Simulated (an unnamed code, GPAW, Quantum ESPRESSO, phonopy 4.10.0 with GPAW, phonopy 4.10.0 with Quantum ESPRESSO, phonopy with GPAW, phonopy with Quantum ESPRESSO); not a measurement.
# HfO2 (P-6m2): what a setting does to phonons from forces

Which setting is enough for the force constants of HfO2 (P-6m2)?

Program: Quantum ESPRESSO 7.5. Level of theory: DFT LDA, plane waves, GBRV ultrasoft pseudopotentials (first level). Results are calculated unless marked as measured.

Report form: the programs' logs are mostly left out.

### Step 1. The structure

The cell holds 3 atoms: 1 Hf and 2 O. Its edges and angles: a = 3.240 Å, b = 3.240 Å, c = 20.000 Å, α = 90.0°, β = 90.0°, γ = 120.0°. Vacuum lies along c.

### Step 2. A probe with smearing

A cheap run with smearing and empty bands tells whether the crystal has a gap, which sets the smearing width and the k meshes later on.

This step: DFT LDA, scalar-relativistic, plane waves, PAW; PAW set soft_1 (unnamed code).

File input.yaml:

```yaml
crystal:
  lattice:
    - [3.24, 0.0, 0.0]
    - [-1.62, 2.80592, 0.0]
    - [0.0, 0.0, 20.0]
  atoms:
    - { symbol: Hf, position: [0.333333, 0.666667, 0.5] }
    - { symbol: O, position: [0.666667, 0.333333, 0.56125] }
    - { symbol: O, position: [0.666667, 0.333333, 0.43875] }
kpoints:
  mp_grid: { grid: [6, 6, 1] }
hamiltonian:
  xc: lda
  pseudopotentials: { kind: paw, paw: { folder: soft_1 }, xc_functional: pbe }
scf:
  occupations: { method: gaussian, width: 0.1 }
output:
  forces: true
  stress: true
  eigenvalues: true
```

Started as:

```
dft run input.yaml --threads 4 --pin off --max-ram 9216MiB --backend cpu --events-out ev --progress --plain --runs-dir out
```

Wall time 0.8 s (4 threads of Arm Neoverse V2, shared host); peak memory 0.39 GiB; 2.5 s of CPU time.

Worked out from the results:

| Property | Result |
| --- | --- |
| gap on the k-mesh | 1.871 eV |
| area per atom | 3.03 Å² |

A gap of 1.9 eV opens on this mesh, so the crystal is taken as an insulator.

### Step 3. Relaxing the cell, Quantum ESPRESSO LDA

A level has its own equilibrium cell, which is sought here; levels that aren't relaxed below take the first one's cell. Plane waves with GBRV ultrasoft potentials: the basis doesn't move with the atoms and converges with the cutoff.

This step: DFT LDA, plane waves, GBRV ultrasoft pseudopotentials (Quantum ESPRESSO 7.5).

File relax.py:

```python
import os
import numpy as np
from ase.io import read, write
from ase.calculators.espresso import Espresso, EspressoProfile
from ase.constraints import FixSymmetry
from ase.optimize import BFGS
from ase.filters import FrechetCellFilter

def calculator(label):
    return Espresso(profile=EspressoProfile(command='mpirun -n 4 pw.x -nk 4', pseudo_dir=os.path.abspath('pseudo')), directory=label,
                    pseudopotentials={'Hf': 'Hf.upf', 'O': 'O.upf'}, kpts=(9, 9, 1),
                    input_data=dict(ecutwfc=61.0, ecutrho=366.0, occupations='smearing', smearing='gaussian', degauss=0.002, conv_thr=1e-10,
                                    mixing_beta=0.7, electron_maxstep=200, tprnfor=True, tstress=True, disk_io='none'))

atoms = read('POSCAR')
atoms.set_constraint(FixSymmetry(atoms, symprec=1e-3))
atoms.calc = calculator('relax')
opt = BFGS(FrechetCellFilter(atoms, mask=[1, 1, 0, 0, 0, 1]), trajectory='relax.traj')
if not opt.run(fmax=0.002, steps=80):
    raise RuntimeError('relaxation not converged')
print('cell', atoms.cell.cellpar().round(4), 'volume per atom', round(atoms.get_volume() / len(atoms), 4))
```

File POSCAR:

```
Hf O 
 1.0000000000000000
     3.2400000000000002    0.0000000000000000    0.0000000000000000
    -1.6200000000000001    2.8059200000000000    0.0000000000000000
     0.0000000000000000    0.0000000000000000   20.0000000000000000
 Hf  O  
   1   2
Direct
  0.3333330000000000  0.6666670000000000  0.5000000000000000
  0.6666670000000000  0.3333330000000000  0.5612500000000001
  0.6666670000000000  0.3333330000000000  0.4387500000000000
```

Started as:

```
python relax.py
```

Step by step:

| step | energy less that of the first step (eV) | largest force (eV/Å) | volume (Å³) |
| --- | --- | --- | --- |
| 1 | 0.0000 | 2.4640 | 181.82 |
| 2 | -0.3243 | 1.6470 | 177.33 |
| 3 | -0.6288 | 1.5827 | 163.56 |
| 4 | -0.6812 | 0.3644 | 165.93 |
| 5 | -0.6941 | 0.2464 | 164.71 |
| 6 | -0.7068 | 0.0106 | 161.76 |
| 7 | -0.7068 | 0.0009 | 161.76 |

| cell as run | before | after | change |
| --- | --- | --- | --- |
| a (Å) | 3.240 | 3.056 | -5.7 % |
| b (Å) | 3.240 | 3.056 | -5.7 % |

The atoms that moved most (Å, along periodic axes as changes of fractional coordinates times the final cell, across vacuum about the mean position):

| atom | dx | dy | dz | length |
| --- | --- | --- | --- | --- |
| O2 | 0.000 | 0.000 | -0.078 | 0.078 |
| O3 | 0.000 | 0.000 | 0.078 | 0.078 |

The relaxed structure:

```
CELL_PARAMETERS angstrom
3.05599 0.00000 0.00000
-1.52800 2.64657 0.00000
0.00000 0.00000 20.00000
ATOMIC_POSITIONS crystal
Hf 0.33333 0.66667 0.50000
O 0.66667 0.33333 0.55733
O 0.66667 0.33333 0.44267
```

Worked out from the results:

- area per atom: 2.696 Å²

The cutoff is raised for this step, since the stress converges more slowly than the forces and a low one would shrink the cell.

### Step 4. Forces on displaced atoms, Quantum ESPRESSO LDA (own cell)

At the zone centre all cells move alike, so single atoms of the unit cell are moved, by 0.02 Å along the few directions that symmetry leaves unlike. A plane-wave run of another program serves as the yardstick of the series.

File forces.py:

```python
import os
import numpy as np
from ase.io import read, write
from ase.calculators.espresso import Espresso, EspressoProfile
from glob import glob

def calculator(label):
    return Espresso(profile=EspressoProfile(command='mpirun -n 4 pw.x -nk 4', pseudo_dir=os.path.abspath('pseudo')), directory=label,
                    pseudopotentials={'Hf': 'Hf.upf', 'O': 'O.upf'}, kpts=(9, 9, 1),
                    input_data=dict(ecutwfc=45.0, ecutrho=270.0, occupations='smearing', smearing='gaussian', degauss=0.002, conv_thr=1e-10,
                                    mixing_beta=0.7, electron_maxstep=200, tprnfor=True, tstress=False, disk_io='none'))

forces = []
for name in sorted(glob('POSCAR-*')):
    atoms = read(name, format='vasp')
    atoms.calc = calculator(name.replace('POSCAR', 'disp'))
    forces.append(atoms.get_forces())
    print(name, 'energy', round(atoms.get_potential_energy(), 6), 'eV  largest force', round(float(abs(forces[-1]).max()), 5), 'eV/A', flush=True)
np.save('forces.npy', np.array(forces))
```

File POSCAR:

```
Hf O 
 1.0000000000000000
     3.0559931740235688    0.0000000000000000    0.0000000000000000
    -1.5279965870117844    2.6465677224962496    0.0000000000000000
     0.0000000000000000    0.0000000000000000   20.0000000000000000
 Hf  O  
   1   2
Direct
  0.3333333333333334  0.6666666666666666  0.5000000000000000
  0.6666666666666666  0.3333333333333334  0.5573289000000000
  0.6666666666666666  0.3333333333333334  0.4426711000000000
```

File displace.py:

```python
import phonopy
from phonopy.interface.calculator import read_crystal_structure, write_supercells_with_displacements

cell, info = read_crystal_structure('POSCAR', interface_mode='vasp')
ph = phonopy.Phonopy(cell, supercell_matrix=[1, 1, 1], primitive_matrix='P')
ph.generate_displacements(distance=0.02, is_diagonal=False)
write_supercells_with_displacements('vasp', ph.supercell, ph.supercells_with_displacements)
ph.save('phonopy_disp.yaml')
print(len(ph.supercells_with_displacements), 'displaced supercells of', len(ph.supercell), 'atoms')
```

Started as:

```
python displace.py
python forces.py
```

The largest force components lie between 0.16 and 0.63 eV/Å. The forces are taken at 45 Ry, well under the cutoff of the relaxation, so they carry a larger basis error.

### Step 5. Force constants by phonopy, Quantum ESPRESSO LDA (own cell)

Forces over shifts give the constants, symmetry fills in the rest, and the drift of the forces is removed so that the acoustic modes vanish at Γ.

File phonons.py:

```python
import numpy as np
import phonopy

ph = phonopy.load('phonopy_disp.yaml', produce_fc=False, is_nac=False)
f = np.load('forces.npy')
ph.forces = f - f.mean(axis=1, keepdims=True)
ph.produce_force_constants()
ph.symmetrize_force_constants()
ph.run_qpoints([[0, 0, 0]])
print('THz', np.round(ph.qpoints.frequencies[0], 3))
ph.set_irreps([0, 0, 0], degeneracy_tolerance=0.05)
ph.show_irreps()
```

Started as:

```
python phonons.py
```

Worked out from the results:

```yaml
highest_optical_zone_centre_mode_no_lo_to_term: 715.9 cm⁻¹
lowest_optical_zone_centre_mode: -160.8 cm⁻¹
```

No LO-TO term; unit eigenvectors of the mass-weighted matrix. Modes at Γ, with each element's share of the kinetic energy (negative means imaginary):

| mode | frequency (cm⁻¹) | Hf % | O % |
| --- | --- | --- | --- |
| 1 | -160.8 | 0 | 100 |
| 2 | -160.8 | 0 | 100 |
| 3 | 0.0 | 85 | 15 |
| 4 | 0.0 | 85 | 15 |
| 5 | 0.0 | 85 | 15 |
| 6 | 396.7 | 15 | 85 |
| 7 | 396.7 | 15 | 85 |
| 8 | 562.2 | 15 | 85 |
| 9 | 715.9 | 0 | 100 |

Displacements in mode 1 (-160.8 cm⁻¹), the largest set to 1:
```
Hf1  0.00  0.00  0.00
O2   1.00 -0.70  0.00
O3  -1.00  0.70  0.00
```

Displacements in mode 9 (715.9 cm⁻¹), the largest set to 1:
```
Hf1  0.00  0.00  0.00
O2   0.00  0.00  1.00
O3   0.00  0.00 -1.00
```

The lowest optical mode at Γ is imaginary, 161i cm⁻¹.

### Step 6. Forces on displaced atoms, shift 0.02 Å

A small shift can drown in the noise of the forces and a large one picks up anharmonic terms, so the shift is scanned. Atomic orbitals (dzp) on a grid make a smaller and less complete basis than plane waves.

This step: DFT LDA, scalar-relativistic, numerical atomic orbitals (dzp), GPAW PAW setups (GPAW 26.7.0).

File forces.py:

```python
import os
import numpy as np
from ase.io import read, write
from gpaw import GPAW, FermiDirac
from glob import glob
from ase.parallel import parprint, world

def calculator(label):
    return GPAW(mode='lcao', basis='dzp', h=0.14, xc='LDA', kpts={'size': (9, 9, 1), 'gamma': True},
                occupations=FermiDirac(0.01), convergence={'density': 1e-7}, maxiter=200, txt=label + '.txt')

forces = []
for name in sorted(glob('POSCAR-*')):
    atoms = read(name, format='vasp')
    atoms.calc = calculator(name.replace('POSCAR', 'disp'))
    forces.append(atoms.get_forces())
    parprint(name, 'energy', round(atoms.get_potential_energy(), 6), 'eV  largest force', round(float(abs(forces[-1]).max()), 5), 'eV/A', flush=True)
if world.rank == 0:
    np.save('forces.npy', np.array(forces))
```

POSCAR is that of step 4.

displace.py is that of step 4.

Started as:

```
python displace.py
mpirun -n 4 gpaw python forces.py
```

The largest force components lie between 0.32 and 0.93 eV/Å.

### Step 7. From forces to phonons, shift 0.02 Å

phonons.py is that of step 5.

Started as:

```
python phonons.py
```

The highest optical mode goes from 716 cm⁻¹ in the first run to 727 cm⁻¹ in the same cell.

### Step 8. The two compared: Quantum ESPRESSO LDA GBRV ultrasoft 45 (own cell) and GPAW LDA dzp, shift 0.02 A

Modes are matched by rank at each shared wavevector, so modes of unlike symmetry can be paired where their order differs.

Worked out from the results:

| Item | Value |
| --- | --- |
| root-mean-square difference | 13.48 cm⁻¹ |
| largest difference | 19.89 cm⁻¹ |

Mode numbers are those of the first run; the acoustic modes at Γ are left out. Frequencies side by side, by row:

| q (reciprocal lattice) | mode | Quantum ESPRESSO LDA GBRV ultrasoft 45 (own cell) (cm⁻¹) | GPAW LDA dzp, shift 0.02 A (cm⁻¹) |
| --- | --- | --- | --- |
| 0 0 0 | 1 | -160.8 | -156 |
| 0 0 0 | 2 | -160.8 | -156 |
| 0 0 0 | 6 | 396.7 | 416.6 |
| 0 0 0 | 7 | 396.7 | 416.6 |
| 0 0 0 | 8 | 562.2 | 573.2 |
| 0 0 0 | 9 | 715.9 | 727.4 |

The largest difference on the solved modes is 19.9 cm⁻¹, 2.8 % of the first level's highest frequency, between 397 and 417 cm⁻¹ as paired by rank.

### Step 9. Forces on displaced atoms, shift 0.001 Å

forces.py is that of step 6.

POSCAR is that of step 6.

displace.py: that of step 6 with these lines changed.

```diff
@@ -5,3 +5,3 @@
 ph = phonopy.Phonopy(cell, supercell_matrix=[1, 1, 1], primitive_matrix='P')
-ph.generate_displacements(distance=0.02, is_diagonal=False)
+ph.generate_displacements(distance=0.001, is_diagonal=False)
 write_supercells_with_displacements('vasp', ph.supercell, ph.supercells_with_displacements)
```

Started as:

```
python displace.py
mpirun -n 4 gpaw python forces.py
```

The largest force components lie between 0.44 and 0.47 eV/Å.

### Step 10. From forces to phonons, shift 0.001 Å

phonons.py is that of step 7.

Started as:

```
python phonons.py
```

The highest optical mode goes from 716 cm⁻¹ in the first run to 736 cm⁻¹ in the same cell. The imaginary modes of the first level are gone.

### Step 11. Side by side: Quantum ESPRESSO LDA GBRV ultrasoft 45 (own cell) and GPAW LDA dzp, shift 0.001 A

Modes are paired by rank here, not by symmetry.

Numbers from this step:

| Quantity | Value |
| --- | --- |
| root-mean-square difference | 128.7 cm⁻¹ |
| largest difference | 221 cm⁻¹ |

Mode numbers are those of the first run; the acoustic modes at Γ are left out. Frequencies side by side, by row:

| q (reciprocal lattice) | mode | Quantum ESPRESSO LDA GBRV ultrasoft 45 (own cell) (cm⁻¹) | GPAW LDA dzp, shift 0.001 A (cm⁻¹) |
| --- | --- | --- | --- |
| 0 0 0 | 1 | -160.8 | 60.23 |
| 0 0 0 | 2 | -160.8 | 60.23 |
| 0 0 0 | 6 | 396.7 | 420.6 |
| 0 0 0 | 7 | 396.7 | 420.6 |
| 0 0 0 | 8 | 562.2 | 575 |
| 0 0 0 | 9 | 715.9 | 735.8 |

The largest difference on the solved modes is 221.0 cm⁻¹, 31 % of the first level's highest frequency, between 161i and 60 cm⁻¹ as paired by rank.

### Step 12. Displaced cells, shift 0.005 Å

forces.py is that of step 9.

POSCAR is that of step 9.

displace.py: that of step 9 with these lines changed.

```diff
@@ -5,3 +5,3 @@
 ph = phonopy.Phonopy(cell, supercell_matrix=[1, 1, 1], primitive_matrix='P')
-ph.generate_displacements(distance=0.001, is_diagonal=False)
+ph.generate_displacements(distance=0.005, is_diagonal=False)
 write_supercells_with_displacements('vasp', ph.supercell, ph.supercells_with_displacements)
```

Started as:

```
python displace.py
mpirun -n 4 gpaw python forces.py
```

The largest force components lie between 0.41 and 0.57 eV/Å.

### Step 13. From forces to phonons, shift 0.005 Å

phonons.py is that of step 10.

Started as:

```
python phonons.py
```

The highest optical mode goes from 716 cm⁻¹ in the first run to 725 cm⁻¹ in the same cell. The imaginary modes of the first level are gone.

### Step 14. The two compared: Quantum ESPRESSO LDA GBRV ultrasoft 45 (own cell) and GPAW LDA dzp, shift 0.005 A

Numbers from this step:

```yaml
root_mean_square_difference: 133.5 cm⁻¹
largest_difference: 229.8 cm⁻¹
```

Mode numbers are those of the first run; the acoustic modes at Γ are left out. Frequencies side by side, by row:

| q (reciprocal lattice) | mode | Quantum ESPRESSO LDA GBRV ultrasoft 45 (own cell) (cm⁻¹) | GPAW LDA dzp, shift 0.005 A (cm⁻¹) |
| --- | --- | --- | --- |
| 0 0 0 | 1 | -160.8 | 69 |
| 0 0 0 | 2 | -160.8 | 69 |
| 0 0 0 | 6 | 396.7 | 420.9 |
| 0 0 0 | 7 | 396.7 | 420.9 |
| 0 0 0 | 8 | 562.2 | 573.3 |
| 0 0 0 | 9 | 715.9 | 725.5 |

The largest difference on the solved modes is 229.8 cm⁻¹, 32 % of the first level's highest frequency, between 161i and 69 cm⁻¹ as paired by rank.

### Step 15. Displaced cells, shift 0.05 Å

forces.py is that of step 12.

POSCAR is that of step 12.

displace.py: that of step 12 with these lines changed.

```diff
@@ -5,3 +5,3 @@
 ph = phonopy.Phonopy(cell, supercell_matrix=[1, 1, 1], primitive_matrix='P')
-ph.generate_displacements(distance=0.005, is_diagonal=False)
+ph.generate_displacements(distance=0.05, is_diagonal=False)
 write_supercells_with_displacements('vasp', ph.supercell, ph.supercells_with_displacements)
```

Started as:

```
python displace.py
mpirun -n 4 gpaw python forces.py
```

The largest force components lie between 0.47 and 1.7 eV/Å.

### Step 16. From forces to phonons, shift 0.05 Å

phonons.py is that of step 13.

Started as:

```
python phonons.py
```

The highest optical mode goes from 716 cm⁻¹ in the first run to 732 cm⁻¹ in the same cell.

### Step 17. The two compared: Quantum ESPRESSO LDA GBRV ultrasoft 45 (own cell) and GPAW LDA dzp, shift 0.05 A

Worked out from the results:

| Item | Value |
| --- | --- |
| root-mean-square difference | 14.33 cm⁻¹ |
| largest difference | 18.83 cm⁻¹ |

Mode numbers are those of the first run; the acoustic modes at Γ are left out. Frequencies side by side, by row:

| q (reciprocal lattice) | mode | Quantum ESPRESSO LDA GBRV ultrasoft 45 (own cell) (cm⁻¹) | GPAW LDA dzp, shift 0.05 A (cm⁻¹) |
| --- | --- | --- | --- |
| 0 0 0 | 1 | -160.8 | -169.8 |
| 0 0 0 | 2 | -160.8 | -169.8 |
| 0 0 0 | 6 | 396.7 | 415.6 |
| 0 0 0 | 7 | 396.7 | 415.6 |
| 0 0 0 | 8 | 562.2 | 572.6 |
| 0 0 0 | 9 | 715.9 | 731.9 |

The largest difference on the solved modes is 18.8 cm⁻¹, 2.6 % of the first level's highest frequency, between 397 and 416 cm⁻¹ as paired by rank.

### Step 18. Forces on displaced atoms, shift 0.1 Å

forces.py is that of step 15.

POSCAR is that of step 15.

displace.py: that of step 15 with these lines changed.

```diff
@@ -5,3 +5,3 @@
 ph = phonopy.Phonopy(cell, supercell_matrix=[1, 1, 1], primitive_matrix='P')
-ph.generate_displacements(distance=0.05, is_diagonal=False)
+ph.generate_displacements(distance=0.1, is_diagonal=False)
 write_supercells_with_displacements('vasp', ph.supercell, ph.supercells_with_displacements)
```

Started as:

```
python displace.py
mpirun -n 4 gpaw python forces.py
```

The largest force components lie between 0.86 and 3.2 eV/Å.

### Step 19. From forces to phonons, shift 0.1 Å

phonons.py is that of step 16.

Started as:

```
python phonons.py
```

The highest optical mode goes from 716 cm⁻¹ in the first run to 731 cm⁻¹ in the same cell.

### Step 20. Side by side: Quantum ESPRESSO LDA GBRV ultrasoft 45 (own cell) and GPAW LDA dzp, shift 0.1 A

Worked out from the results:

- root-mean-square difference: 13.74 cm⁻¹
- largest difference: 18.06 cm⁻¹

(Part 1 of 2 ends here.)

[Host names and launcher messages were left out of these logs when they were recorded.]

[Logs are printed without paths, hosts, clocks, repeated set-up lines and the standing remarks that a program may print on its own settings, such as how far it seeks lower states.]

[Hosts, paths, dates, database ids (printed as entryN), source tags and the programs' standing remarks are cut or masked in the printed files.]
